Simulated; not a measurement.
# Ionisation potential and electron affinity of PbO (honeycomb monolayer)

Wanted: ionisation potential and electron affinity of PbO (honeycomb monolayer) from density functionals and G0W0.

Program: an electronic-structure code. Level of theory: density functionals and G0W0, plane waves, PAW, Coulomb interaction cut off across the vacuum. Results are calculated unless marked as measured.

Most raw output is cut from this account.

### 1. Starting point

The cell holds 2 atoms: 1 Pb and 1 O. Its edges and angles: a = 3.617 Å, b = 3.617 Å, c = 25.000 Å, α = 90.0°, β = 90.0°, γ = 120.0°. Vacuum lies along c.

The structure was relaxed with PBE. The runs that relaxed it are not among those shown. Spin-orbit coupling is left out unless a step names it. The default PAW set here is soft_2. Its files were made with PBE. The Coulomb interaction is cut off across the vacuum.

### 2. PBE, 6×6×1 mesh

The cheap functional maps the bands first; the places of the edges decide which points the dearer methods must see.

This step: DFT, PBE, plane waves, PAW.

input.yaml reads:

```yaml
crystal:
  lattice:
    - [3.616875005, 0.0, 0.0]
    - [-1.8084375025, 3.1323056367, 0.0]
    - [0.0, 0.0, 25.0]
  atoms:
    - { symbol: Pb, position: [0.3333333333, 0.6666666667, 0.4816239087] }
    - { symbol: O, position: [0.6666666667, 0.3333333333, 0.5183760913] }
  periodic: [true, true, false]
kpoints:
  mp_grid: { grid: [6, 6, 1] }
  band_path:
    path:
      - [0, 0, 0]
      - [0.5, 0, 0]
      - [0.3333333333333, 0.3333333333333, 0]
      - [0, 0, 0]
    npoints: 10
hamiltonian:
  xc: pbe
scf:
  occupations: { method: fermi_dirac, width: 0.02 }
  n_extra_bands: 4
output:
  eigenvalues: true
  forces: true
  stress: true
  write_density: true
  write_potential: true
  elf: true
  volumetric_format: npy
```

Run with:

```bash
> dft run input.yaml --threads 4 --pin off --max-ram 13824MiB --backend cpu --events-out ev --progress --plain --runs-dir out
```

Run time: 2.6 s. Hardware: 4 threads of Arm Neoverse V1, shared host; peak memory 0.49 GiB; 9.6 s of CPU time.

This step gave:

* filled bands: 10
* gap: 1.764 eV
* valence top at: k = (0.200, 0.200, 0.000)
* conduction bottom at: Γ
* least direct gap: 2.235 eV
* cell height: 25 Å
* thickness between outer atoms: 0.9188 Å
* ionisation potential (top face): 7.109 eV
* electron affinity (top face): 5.345 eV

The gap is indirect, with the least direct gap 0.47 eV higher.

Table of planar mean of the electrostatic potential energy by height above the sheet's middle:

| height above the sheet's middle (Å) | planar mean of the electrostatic potential energy (eV) |
| --- | --- |
| -7.0 | -1.32 |
| -6.5 | -1.32 |
| -6.0 | -1.32 |
| -5.5 | -1.32 |
| -5.0 | -1.32 |
| -4.5 | -1.33 |
| -4.0 | -1.33 |
| -3.5 | -1.35 |
| -3.0 | -1.40 |
| -2.5 | -1.58 |
| -2.0 | -2.26 |
| -1.5 | -4.75 |
| -1.0 | -12.5 |
| -0.5 | -15.3 |
| 0.0 | -15.8 |
| 0.5 | -10.4 |
| 1.0 | -2.61 |
| 1.5 | 0.702 |
| 2.0 | 1.20 |
| 2.5 | 1.30 |
| 3.0 | 1.32 |
| 3.5 | 1.32 |
| 4.0 | 1.32 |
| 4.5 | 1.32 |
| 5.0 | 1.32 |
| 5.5 | 1.32 |
| 6.0 | 1.32 |
| 6.5 | 1.32 |
| 7.0 | 1.32 |

### 3. r2SCAN, 9×9×1 mesh

The meta-GGA depends on the orbitals through the kinetic-energy density, which usually opens the gap somewhat.

This step: DFT, r2SCAN, plane waves, PAW.

input.yaml reads:

```yaml
crystal:
  lattice:
    - [3.616875005, 0.0, 0.0]
    - [-1.8084375025, 3.1323056367, 0.0]
    - [0.0, 0.0, 25.0]
  atoms:
    - { symbol: Pb, position: [0.3333333333, 0.6666666667, 0.4816239087] }
    - { symbol: O, position: [0.6666666667, 0.3333333333, 0.5183760913] }
  periodic: [true, true, false]
kpoints:
  mp_grid: { grid: [9, 9, 1] }
  band_path:
    path:
      - [0.0, 0.0, 0.0]
      - [0.5, 0.0, 0.0]
      - [0.3333333333, 0.3333333333, 0.0]
      - [0.2, 0.2, 0.0]
    npoints: 1
hamiltonian:
  xc: r2scan
scf:
  occupations: { method: fixed }
  n_extra_bands: 4
output:
  eigenvalues: true
  forces: true
  stress: true
```

Run time: 6.4 s. Hardware: 4 threads; peak memory 0.96 GiB; 23 s of CPU time.

Numbers from this step:

| Property | Result |
| --- | --- |
| gap | 2.148 eV |
| valence top at | k = (0.200, 0.200, 0.000) |
| conduction bottom at | Γ |
| least direct gap | 2.609 eV |
| cell height | 25 Å |
| thickness between outer atoms | 0.9188 Å |
| ionisation potential (top face) | 7.431 eV |
| electron affinity (top face) | 5.282 eV |

The gap stands +0.38 eV against PBE.

### 4. HSE06, 6×6×1 mesh

The screened hybrid is the usual rung above semilocal functionals: a quarter of exact exchange, cut off beyond a few ångström.

This step: DFT, HSE06, plane waves, PAW.

Edit input.yaml of step 3 so:

```diff
@@ -10,3 +10,3 @@
 kpoints:
-  mp_grid: { grid: [9, 9, 1] }
+  mp_grid: { grid: [6, 6, 1] }
   band_path:
@@ -19,3 +19,3 @@
 hamiltonian:
-  xc: r2scan
+  xc: hse06
 scf:
@@ -23,5 +23,4 @@
   n_extra_bands: 4
+  convergence: { dr2_threshold: 1.0e-10 }
 output:
   eigenvalues: true
-  forces: true
-  stress: true
```

Elapsed: 61 s, on 4 threads; peak memory 1.6 GiB; 3.8 min of CPU time.

This step gave:

| Property | Result |
| --- | --- |
| gap | 2.647 eV |
| valence top at | K |
| conduction bottom at | Γ |
| least direct gap | 3.310 eV |
| ionisation potential (top face) | 7.917 eV |
| electron affinity (top face) | 5.271 eV |

The gap stands +0.88 eV against PBE, and the valence top moves to (0.333, 0.333, 0.000).

### 5. PBE0, 6×6×1 mesh

PBE0 keeps its quarter of exact exchange at all distances, which suits crystals with ε∞ near 4 best.

This step: DFT, PBE0, plane waves, PAW.

Edit input.yaml of step 4 so:

```diff
@@ -19,3 +19,3 @@
 hamiltonian:
-  xc: hse06
+  xc: pbe0
 scf:
@@ -23,3 +23,2 @@
   n_extra_bands: 4
-  convergence: { dr2_threshold: 1.0e-10 }
 output:
```

Elapsed: 58 s, on 4 threads; peak memory 1.6 GiB.

This step gave:

| Item | Value |
| --- | --- |
| gap | 3.344 eV |
| valence top at | K |
| conduction bottom at | Γ |
| least direct gap | 4.042 eV |
| ionisation potential (top face) | 8.292 eV |
| electron affinity (top face) | 4.948 eV |

The gap stands +1.58 eV against PBE, and the valence top moves to (0.333, 0.333, 0.000).

### 6. G0W0@PBE, 71 bands, 6×6×1 mesh

G0W0 replaces the xc potential by the self-energy, built once from these orbitals. Only a window of levels is corrected, while the sums run over the empty bands that the input names.

This step: G0W0 on PBE, plane waves, PAW.

input.yaml reads:

```yaml
crystal:
  lattice:
    - [3.616875005, 0.0, 0.0]
    - [-1.8084375025, 3.1323056367, 0.0]
    - [0.0, 0.0, 25.0]
  atoms:
    - { symbol: Pb, position: [0.3333333333, 0.6666666667, 0.4816239087] }
    - { symbol: O, position: [0.6666666667, 0.3333333333, 0.5183760913] }
  periodic: [true, true, false]
kpoints:
  mp_grid: { grid: [6, 6, 1] }
hamiltonian:
  xc: pbe
scf:
  occupations: { method: fixed }
gw:
  n_empty_bands: 61
  ecut_chi: 21.0
  qp_bands: [v2, c2]
  qp_kpoints: band_edges
  screening: { model: contour_deformation }
```

The job ended after 12 s (4 threads; peak memory 0.66 GiB).

This step gave:

```
bands summed                                 : 71
plane waves in the screening matrix          : 73
G0W0 gap on the mesh                         : 3.231 eV
k of the valence top                         : 0.3333, 0.3333, 0
k of the conduction bottom                   : 0, 0, 0
starting gap on the mesh                     : 1.766 eV
least direct G0W0 gap on the computed points : 3.855 eV
```

The gap on the mesh goes from 1.77 eV to 3.23 eV, a correction of +1.46 eV, though a band edge has moved to another state.

### 7. G0W0@PBE, 185 bands, 6×6×1 mesh

Another rung: the empty bands reach about as high as the screening cutoff, so the two stay in balance.

Edit input.yaml of step 6 so:

```diff
@@ -16,4 +16,4 @@
 gw:
-  n_empty_bands: 61
-  ecut_chi: 21.0
+  n_empty_bands: 175
+  ecut_chi: 42.0
   qp_bands: [v2, c2]
```

Elapsed: 39 s, on 4 threads; peak memory 1.4 GiB.

Numbers from this step:

```
bands summed                                 : 185
plane waves in the screening matrix          : 153
G0W0 gap on the mesh                         : 3.001 eV
k of the valence top                         : 0.1667, 0.1667, 0
k of the conduction bottom                   : 0, 0, 0
starting gap on the mesh                     : 1.766 eV
least direct G0W0 gap on the computed points : 3.537 eV
```

Against the run with 6×6×1 mesh, 61 empty bands, screening to 21 eV, the gap moves by −0.23 eV.

### 8. G0W0@PBE, 386 bands, 6×6×1 mesh

Edit input.yaml of step 7 so:

```diff
@@ -15,5 +15,6 @@
   occupations: { method: fixed }
+  convergence: { dr2_threshold: 1.0e-10 }
 gw:
-  n_empty_bands: 175
-  ecut_chi: 42.0
+  n_empty_bands: 376
+  ecut_chi: 70.0
   qp_bands: [v2, c2]
```

Elapsed: 2.6 min, on 4 threads; peak memory 3.1 GiB.

Numbers from this step:

```
bands summed                                 : 386
plane waves in the screening matrix          : 413
G0W0 gap on the mesh                         : 2.975 eV
k of the valence top                         : 0.1667, 0.1667, 0
k of the conduction bottom                   : 0, 0, 0
starting gap on the mesh                     : 1.766 eV
least direct G0W0 gap on the computed points : 3.473 eV
```

Against the run with 6×6×1 mesh, 175 empty bands, screening to 42 eV, the gap moves by −0.03 eV.

### 9. G0W0@PBE, 701 bands, 6×6×1 mesh

Edit input.yaml of step 8 so:

```diff
@@ -15,6 +15,5 @@
   occupations: { method: fixed }
-  convergence: { dr2_threshold: 1.0e-10 }
 gw:
-  n_empty_bands: 376
-  ecut_chi: 70.0
+  n_empty_bands: 691
+  ecut_chi: 105.0
   qp_bands: [v2, c2]
```

Elapsed: 9.7 min, on 4 threads; peak memory 6.5 GiB.

Numbers from this step:

* bands summed: 701
* plane waves in the screening matrix: 623
* G0W0 gap on the mesh: 3.045 eV
* k of the valence top: 0.1667, 0.1667, 0
* k of the conduction bottom: 0, 0, 0
* starting gap on the mesh: 1.766 eV
* least direct G0W0 gap on the computed points: 3.519 eV

Against the run with 6×6×1 mesh, 376 empty bands, screening to 70 eV, the gap moves by +0.07 eV.

### 10. Edges on one scale

Energies in eV below the vacuum level of the top face. Times are wall times on 4 threads of Arm Neoverse V1, shared host, good to a factor of about two.

| level | mesh | ionisation potential | electron affinity | difference | time |
| --- | --- | --- | --- | --- | --- |
| PBE | 6×6×1 | 7.11 | 5.35 | 1.76 | 2.6 s |
| r2SCAN | 9×9×1 | 7.43 | 5.28 | 2.15 | 6.4 s |
| HSE06 | 6×6×1 | 7.92 | 5.27 | 2.65 | 61 s |
| PBE0 | 6×6×1 | 8.29 | 4.95 | 3.34 | 58 s |
| G0W0@PBE, 71 bands | 6×6×1 | 7.74 | 4.51 | 3.23 | 12 s |
| G0W0@PBE, 185 bands | 6×6×1 | 7.62 | 4.62 | 3.00 | 39 s |
| G0W0@PBE, 386 bands | 6×6×1 | 7.69 | 4.71 | 2.98 | 2.6 min |
| G0W0@PBE, 701 bands | 6×6×1 | 7.82 | 4.77 | 3.05 | 9.7 min |

### 11. Summary of results

- PBE: IP 7.11 eV, EA 5.35 eV
- r2SCAN: IP 7.43 eV, EA 5.28 eV
- HSE06: IP 7.92 eV, EA 5.27 eV
- PBE0: IP 8.29 eV, EA 4.95 eV
- G0W0@PBE, 701 bands (short of the band limit): IP 7.82 eV, EA 4.77 eV
- estimated G0W0 limit: IP 7.98 eV, EA 4.84 eV
- known limits: not at the basis limit; coarse mesh for a sheet; no spin-orbit coupling

What this shows: From 71 to 701 bands the ionisation potential grows by +0.08 eV while the gap changes by −0.19 eV. A line in one over the bands estimates limits of 7.98 eV and 4.84 eV; the pair below gives 7.75 eV for the first, so the estimate is still climbing and is likely low. Against PBE, G0W0 at that limit moves the valence edge by −0.87 eV and the conduction edge by +0.50 eV. The sheet has a dipole: the vacuum levels of its two faces differ (by 2.65 eV in one of the runs), so the bottom face's values shift. Absolute G0W0 levels, the valence edge above all, usually converge more slowly with bands than the gap, and all values hold for this one mesh. The mesh in the plane is coarse for a sheet; gap and any exciton binding can still move on denser ones. The many-body steps are scalar-relativistic: spin-orbit coupling is not in them.

[Paths, hosts, dates, memory and timing lines, banners, echoed tables and standing remarks are left out of the program output.]

[Logs are printed without paths, hosts, clocks, repeated set-up lines and the standing remarks that a program may print on its own settings, such as how far it seeks lower states.]

[Runs of the session that timed out or met a known fault of the program may be left out.]

[Cells called generated may have been cut or substituted from an entry of the Crystallography Open Database or the Materials Project.]

[Hosts, paths, dates, database ids (printed as entryN), source tags and the programs' standing remarks are cut or masked in the printed files.]
